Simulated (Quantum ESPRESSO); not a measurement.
# GaBAs2 (invented, CuAu-ordered zincblende type): band edges, effective masses and transport, part 3 of 7

Aim: where do the bands of GaBAs2 (invented, CuAu-ordered zincblende type) have their extrema, how heavy are electrons and holes, and what Seebeck coefficient follows?

Quantum ESPRESSO 7.5; DFT PBE, scalar-relativistic, plane waves, SSSP efficiency pseudopotentials.

So far, gap on the ground-state mesh (eV): step 2 (a first look on a coarse mesh) 0.857; step 3 (relaxing the structure) 0.425. The relaxed cell has a = 3.694, c = 5.416 Å (conventional setting).

## (4) Ground state

The self-consistent density of the unstrained cell, on which its band runs build.

Contents of scf.in:

```
&CONTROL
  calculation = 'scf'
  prefix      = 'x'
  outdir      = './tmp'
  pseudo_dir  = './pseudo'
  tprnfor     = .true.
  tstress     = .true.
/
&SYSTEM
  ibrav       = 0
  nat         = 4
  ntyp        = 3
  ecutwfc     = 60.0
  ecutrho     = 480.0
  occupations = 'fixed'
  nbnd        = 15
/
&ELECTRONS
  conv_thr         = 1.0d-12
  mixing_beta      = 0.7
  electron_maxstep = 100
/
ATOMIC_SPECIES
 B      10.8100  B.upf
 Ga     69.7230  Ga.upf
 As     74.9216  As.upf
CELL_PARAMETERS angstrom
     3.693808353    0.000000000    0.000000000
     0.000000000    3.693808353    0.000000000
     0.000000000    0.000000000    5.415677181
ATOMIC_POSITIONS crystal
 B      0.000000000   0.000000000   0.000000000
 Ga     0.500000000   0.500000000   0.500000000
 As     0.000000000   0.500000000   0.212161112
 As     0.500000000   0.000000000   0.787838888
K_POINTS automatic
 6 6 6 0 0 0
```

Run with:

```sh
> OMP_NUM_THREADS=1 mpirun -n 4 pw.x -nk 4 -in scf.in > scf.out
```

Output:

```text
[banner, memory and clock lines left out]
Program PWSCF v.7.5

     file Ga.upf: wavefunction(s)  4S renormalized
     Message from routine setup:
     using ibrav=0 with symmetry is DISCOURAGED, use correct ibrav instead

     G-vector sticks info

     bravais-lattice index     =            0
     lattice parameter (alat)  =       6.9803  a.u.
     unit-cell volume          =     498.6526 (a.u.)^3
     number of atoms/cell      =            4
     number of atomic types    =            3
     number of electrons       =        26.00
     number of Kohn-Sham states=           15
     kinetic-energy cutoff     =      60.0000  Ry
     charge density cutoff     =     480.0000  Ry
     scf convergence threshold =      1.0E-12
     mixing beta               =       0.7000
     number of iterations used =            8  plain     mixing
     Exchange-correlation= PBE
                           (   1   4   3   4   0   0   0)

     celldm(1)=   6.980286  celldm(2)=   0.000000  celldm(3)=   0.000000
     celldm(4)=   0.000000  celldm(5)=   0.000000  celldm(6)=   0.000000

     crystal axes: (cart. coord. in units of alat)
               a(1) = (   1.000000   0.000000   0.000000 )
               a(2) = (   0.000000   1.000000   0.000000 )
               a(3) = (   0.000000   0.000000   1.466150 )

     reciprocal axes: (cart. coord. in units 2 pi/alat)
               b(1) = (  1.000000  0.000000  0.000000 )
               b(2) = (  0.000000  1.000000  0.000000 )
               b(3) = (  0.000000  0.000000  0.682058 )

     PseudoPot. # 1 for B  read from file:
     ./pseudo/B.upf
     Pseudo is Ultrasoft + core correction, Zval =  3.0
     Using radial grid of  781 points,  4 beta functions with:
                l(1) =   0
                l(2) =   0
                l(3) =   1
                l(4) =   1
     Q(r) pseudized with  8 coefficients,  rinner =    1.100   1.100   1.100

     PseudoPot. # 2 for Ga read from file:
     ./pseudo/Ga.upf
     Pseudo is Projector augmented-wave + core cor, Zval = 13.0
     Shape of augmentation charge: PSQ
     Using radial grid of 1205 points,  6 beta functions with:
                l(1) =   0
                l(2) =   0
                l(3) =   1
                l(4) =   1
                l(5) =   2
                l(6) =   2
     Q(r) pseudized with 0 coefficients

     PseudoPot. # 3 for As read from file:
     ./pseudo/As.upf
     Pseudo is Ultrasoft + core correction, Zval =  5.0
     Using radial grid of 1209 points,  4 beta functions with:
                l(1) =   0
                l(2) =   0
                l(3) =   1
                l(4) =   1
     Q(r) pseudized with 0 coefficients

     atomic species   valence    mass     pseudopotential
     B                 3.00    10.81000     B ( 1.00)
     Ga               13.00    69.72300     Ga( 1.00)
     As                5.00    74.92160     As( 1.00)

      8 Sym. Ops. (no inversion) found

   Cartesian axes

     site n.     atom                  positions (alat units)
         1        B      tau(   1) = (   0.0000000   0.0000000   0.0000000  )
         2        Ga     tau(   2) = (   0.5000000   0.5000000   0.7330750  )
         3        As     tau(   3) = (   0.0000000   0.5000000   0.3110600  )
         4        As     tau(   4) = (   0.5000000   0.0000000   1.1550900  )

     number of k points=    40
                       cart. coord. in units 2pi/alat
        k(    1) = (   0.0000000   0.0000000   0.0000000), wk =   0.0092593
        k(    2) = (   0.0000000   0.0000000   0.1136764), wk =   0.0185185
        k(    3) = (   0.0000000   0.0000000   0.2273528), wk =   0.0185185
        k(    4) = (   0.0000000   0.0000000  -0.3410292), wk =   0.0092593
        k(    5) = (   0.0000000   0.1666667   0.0000000), wk =   0.0370370
        k(    6) = (   0.0000000   0.1666667   0.1136764), wk =   0.0740741
        k(    7) = (   0.0000000   0.1666667   0.2273528), wk =   0.0740741
        k(    8) = (   0.0000000   0.1666667  -0.3410292), wk =   0.0370370
        k(    9) = (   0.0000000   0.3333333   0.0000000), wk =   0.0370370
        k(   10) = (   0.0000000   0.3333333   0.1136764), wk =   0.0740741
        k(   11) = (   0.0000000   0.3333333   0.2273528), wk =   0.0740741
        k(   12) = (   0.0000000   0.3333333  -0.3410292), wk =   0.0370370
        k(   13) = (   0.0000000  -0.5000000   0.0000000), wk =   0.0185185
        k(   14) = (   0.0000000  -0.5000000   0.1136764), wk =   0.0370370
        k(   15) = (   0.0000000  -0.5000000   0.2273528), wk =   0.0370370
        k(   16) = (   0.0000000  -0.5000000  -0.3410292), wk =   0.0185185
[...]
k(   33) = (   0.3333333  -0.5000000   0.0000000), wk =   0.0370370
        k(   34) = (   0.3333333  -0.5000000   0.1136764), wk =   0.0740741
        k(   35) = (   0.3333333  -0.5000000   0.2273528), wk =   0.0740741
        k(   36) = (   0.3333333  -0.5000000  -0.3410292), wk =   0.0370370
        k(   37) = (  -0.5000000  -0.5000000   0.0000000), wk =   0.0092593
        k(   38) = (  -0.5000000  -0.5000000   0.1136764), wk =   0.0185185
        k(   39) = (  -0.5000000  -0.5000000   0.2273528), wk =   0.0185185
        k(   40) = (  -0.5000000  -0.5000000  -0.3410292), wk =   0.0092593

     Dense  grid:    88587 G-vectors     FFT dimensions: (  50,  50,  72)

     Smooth grid:    31303 G-vectors     FFT dimensions: (  36,  36,  54)

     Initial potential from superposition of free atoms

     starting charge      25.9963, renormalised to      26.0000
     Starting wfcs are   21 randomized atomic wfcs
     Checking if some PAW data can be deallocated...

     per-process dynamical memory:    65.9 Mb

     Self-consistent Calculation

     iteration #  1     ecut=    60.00 Ry     beta= 0.70
     Davidson diagonalization with overlap
     ethr =  1.00E-02,  avg # of iterations =  2.1

     Threshold (ethr) on eigenvalues was too large:
     Diagonalizing with lowered threshold

     Davidson diagonalization with overlap
     ethr =  4.38E-04,  avg # of iterations =  5.0

     total energy              =    -320.67392475 Ry
     estimated scf accuracy    <       0.12094825 Ry

     iteration #  2     ecut=    60.00 Ry     beta= 0.70
     Davidson diagonalization with overlap
     ethr =  4.65E-04,  avg # of iterations =  4.7

     total energy              =    -320.69009591 Ry
     estimated scf accuracy    <       0.07620860 Ry

     iteration #  3     ecut=    60.00 Ry     beta= 0.70
     Davidson diagonalization with overlap
     ethr =  2.93E-04,  avg # of iterations =  2.8

     total energy              =    -320.71058118 Ry
[...]
total energy              =    -320.71428028 Ry
     estimated scf accuracy    <          5.0E-11 Ry

     iteration # 14     ecut=    60.00 Ry     beta= 0.70
     Davidson diagonalization with overlap
     ethr =  1.93E-13,  avg # of iterations =  2.3

     End of self-consistent calculation

          k = 0.0000 0.0000 0.0000 (  3921 PWs)   bands (ev):

    -7.5550  -7.4369  -7.4369  -7.4047  -7.3925  -6.4331  -3.3385  -0.3061
     3.8534   3.8534   7.0690   7.6575   7.6575   8.2965   8.3526

          k = 0.0000 0.0000 0.1137 (  3945 PWs)   bands (ev):

    -7.5621  -7.4372  -7.4372  -7.4003  -7.3925  -6.3224  -3.7471   0.2683
     3.9355   3.9355   6.0791   7.2732   7.2732   8.3309   8.7369

          k = 0.0000 0.0000 0.2274 (  3917 PWs)   bands (ev):

    -7.5738  -7.4377  -7.4377  -7.3936  -7.3925  -6.0167  -4.4785   1.5070
     4.1327   4.1327   4.5460   6.6406   6.6406   8.3822   9.0351

          k = 0.0000 0.0000-0.3410 (  3906 PWs)   bands (ev):

    -7.5787  -7.4380  -7.4380  -7.3925  -7.3910  -5.7399  -4.9231   2.9086
     3.0604   4.2577   4.2577   6.3431   6.3431   8.4536   9.0389

          k = 0.0000 0.1667 0.0000 (  3927 PWs)   bands (ev):

    -7.5471  -7.4614  -7.4361  -7.3982  -7.3968  -6.1783  -3.3097  -0.1704
     2.8613   4.0466   5.5548   6.4110   7.5229   8.4881   9.9279

          k = 0.0000 0.1667 0.1137 (  3916 PWs)   bands (ev):

    -7.5537  -7.4602  -7.4363  -7.3968  -7.3951  -6.0717  -3.6560   0.2527
     2.9945   4.1206   4.8112   6.7922   7.2380   8.5230   9.7759

          k = 0.0000 0.1667 0.2274 (  3918 PWs)   bands (ev):

    -7.5648  -7.4589  -7.4368  -7.3967  -7.3898  -5.7780  -4.3140   1.1276
     3.0232   4.2593   4.2951   6.2479   6.7286   8.8696  10.2162

          k = 0.0000 0.1667-0.3410 (  3918 PWs)   bands (ev):

    -7.5695  -7.4585  -7.4371  -7.3967  -7.3875  -5.5144  -4.7262   1.8288
     2.5070   4.4026   4.5706   5.5758   6.4813   9.0543  10.1952

          k = 0.0000 0.3333 0.0000 (  3919 PWs)   bands (ev):

    -7.5401  -7.4913  -7.4344  -7.4053  -7.3875  -5.4655  -3.5609   0.2083
     2.1736   3.2345   4.5395   4.7609   7.1014   8.9706  10.9477

          k = 0.0000 0.3333 0.1137 (  3911 PWs)   bands (ev):

    -7.5451  -7.4902  -7.4346  -7.4053  -7.3855  -5.3740  -3.6965   0.1185
     2.1361   3.1852   4.5845   5.4159   7.0232   8.8352  10.2868

          k = 0.0000 0.3333 0.2274 (  3908 PWs)   bands (ev):

    -7.5540  -7.4889  -7.4350  -7.4052  -7.3818  -5.1277  -4.0379   0.1372
     1.4585   4.1401   4.6832   6.0730   6.8565   8.5105   9.9500

          k = 0.0000 0.3333-0.3410 (  3910 PWs)   bands (ev):

    -7.5581  -7.4885  -7.4352  -7.4052  -7.3800  -4.9171  -4.2983   0.2825
     1.0334   4.7382   5.2002   5.5669   6.7672   8.7942   9.7602

          k = 0.0000-0.5000 0.0000 (  3942 PWs)   bands (ev):

    -7.5454  -7.4952  -7.4335  -7.4096  -7.3820  -4.5128  -4.3856   0.9206
     1.5446   2.7554   3.6077   4.8982   6.7536   9.3241  11.4215

          k = 0.0000-0.5000 0.1137 (  3922 PWs)   bands (ev):

    -7.5488  -7.4954  -7.4337  -7.4095  -7.3804  -4.4731  -4.3474   0.5956
     0.8846   3.6502   4.1298   4.9083   6.7897   9.2050  10.9540

          k = 0.0000-0.5000 0.2274 (  3914 PWs)   bands (ev):

    -7.5555  -7.4957  -7.4340  -7.4094  -7.3774  -4.3893  -4.2653   0.1043
     0.1814   4.9288   4.9980   5.1518   6.8656   8.7114   9.5960

          k = 0.0000-0.5000-0.3410 (  3920 PWs)   bands (ev):

    -7.5588  -7.4958  -7.4342  -7.4094  -7.3758  -4.3449  -4.2210  -0.1009
    -0.0824   4.9392   5.7765   5.7944   6.9055   8.2461   8.7718

          k = 0.1667 0.1667 0.0000 (  3924 PWs)   bands (ev):

[...]
k = 0.1667 0.1667 0.1137 (  3930 PWs)   bands (ev):

[...]
k = 0.1667 0.1667 0.2274 (  3912 PWs)   bands (ev):

[...]
k = 0.1667 0.1667-0.3410 (  3898 PWs)   bands (ev):

[...]
k = 0.1667 0.3333 0.0000 (  3900 PWs)   bands (ev):

[...]
k = 0.1667 0.3333 0.1137 (  3915 PWs)   bands (ev):

[...]
k = 0.1667 0.3333 0.2274 (  3913 PWs)   bands (ev):

[...]
k = 0.1667 0.3333-0.3410 (  3912 PWs)   bands (ev):

[...]
k = 0.1667-0.5000 0.0000 (  3920 PWs)   bands (ev):

[...]
k = 0.1667-0.5000 0.1137 (  3910 PWs)   bands (ev):

[...]
k = 0.1667-0.5000 0.2274 (  3916 PWs)   bands (ev):

[...]
k = 0.1667-0.5000-0.3410 (  3948 PWs)   bands (ev):

[...]
k = 0.3333 0.3333 0.0000 (  3900 PWs)   bands (ev):

[...]
k = 0.3333 0.3333 0.1137 (  3911 PWs)   bands (ev):

[...]
k = 0.3333 0.3333 0.2274 (  3902 PWs)   bands (ev):

[...]
k = 0.3333 0.3333-0.3410 (  3904 PWs)   bands (ev):

[...]
k = 0.3333-0.5000 0.0000 (  3908 PWs)   bands (ev):

    -7.5310  -7.5139  -7.4287  -7.4188  -7.3727  -3.7291  -3.6470  -0.0574
     0.9329   3.4755   3.5642   4.0011   4.6369   8.8703   8.9249

          k = 0.3333-0.5000 0.1137 (  3902 PWs)   bands (ev):

    -7.5330  -7.5151  -7.4285  -7.4189  -7.3718  -3.7003  -3.6178  -0.0877
     0.8777   3.1329   3.3558   4.2514   4.7179   8.7559   8.9963

          k = 0.3333-0.5000 0.2274 (  3898 PWs)   bands (ev):

    -7.5369  -7.5176  -7.4280  -7.4190  -7.3701  -3.6405  -3.5570  -0.1581
     0.7394   2.7922   3.2208   4.3640   4.5017   9.5858   9.7436

          k = 0.3333-0.5000-0.3410 (  3888 PWs)   bands (ev):

    -7.5388  -7.5188  -7.4277  -7.4190  -7.3692  -3.6092  -3.5251  -0.1982
     0.6586   2.6807   3.2559   4.2817   4.3500  10.8017  10.9820

          k =-0.5000-0.5000 0.0000 (  3880 PWs)   bands (ev):

    -7.5264  -7.5264  -7.4349  -7.4071  -7.3696  -3.2921  -3.2921  -0.7205
     0.4451   3.6356   4.0012   4.0012   4.5061   8.0822   8.6286

          k =-0.5000-0.5000 0.1137 (  3896 PWs)   bands (ev):

    -7.5280  -7.5280  -7.4346  -7.4072  -7.3689  -3.2725  -3.2725  -0.6952
     0.5366   3.4897   3.7867   3.7867   4.0333   8.8534   9.1820

          k =-0.5000-0.5000 0.2274 (  3904 PWs)   bands (ev):

    -7.5310  -7.5310  -7.4341  -7.4073  -7.3675  -3.2324  -3.2324  -0.6421
     0.7636   3.2222   3.2705   3.4257   3.4257  10.5489  10.5490

          k =-0.5000-0.5000-0.3410 (  3872 PWs)   bands (ev):

    -7.5325  -7.5325  -7.4338  -7.4073  -7.3668  -3.2119  -3.2119  -0.6142
     0.9151   2.9094   3.0977   3.2682   3.2682  11.9935  11.9944

     highest occupied, lowest unoccupied level (ev):     7.6575    8.0822

!    total energy              =    -320.71428028 Ry
     estimated scf accuracy    <          8.1E-13 Ry

     The total energy is the sum of the following terms:
     one-electron contribution =    -121.72308369 Ry
     hartree contribution      =      80.61380399 Ry
     xc contribution           =     -59.52486885 Ry
     ewald contribution        =    -108.81798252 Ry
     one-center paw contrib.   =    -111.26214921 Ry

     convergence has been achieved in  14 iterations

     Forces acting on atoms (cartesian axes, Ry/au):

     atom    1 type  1   force =     0.00000000    0.00000000    0.00000000
     atom    2 type  2   force =     0.00000000    0.00000000    0.00000000
     atom    3 type  3   force =     0.00000000    0.00000000    0.00004035
     atom    4 type  3   force =     0.00000000    0.00000000   -0.00004035

     Total force =     0.000057     Total SCF correction =     0.000000

     Computing stress (Cartesian axis) and pressure

          total   stress  (Ry/bohr**3)                   (kbar)     P=       -0.43
  -0.00000237  -0.00000000   0.00000000           -0.35       -0.00        0.00
  -0.00000000  -0.00000237   0.00000000           -0.00       -0.35        0.00
   0.00000000   0.00000000  -0.00000393            0.00        0.00       -0.58

     XML data file, charge density, pseudopotentials, collected wavefunctions
```

The job ended after 33 s (4 MPI ranks of Arm Neoverse V1, shared host; peak memory 0.18 GiB; 2.2 min of CPU time).

At this level the gap is 0.42 eV on the k-mesh of the self-consistent run, which can miss the band edges.

(Continued in part 4 of 7.)

[Launcher and loader lines and one remark on files are left out of these logs.]

[Logs are printed without paths, hosts, clocks, repeated set-up lines and the standing remarks that a program may print on its own settings, such as how far it seeks lower states.]

[Hosts, paths, dates, database ids (printed as entryN), source tags and the programs' standing remarks are cut or masked in the printed files.]
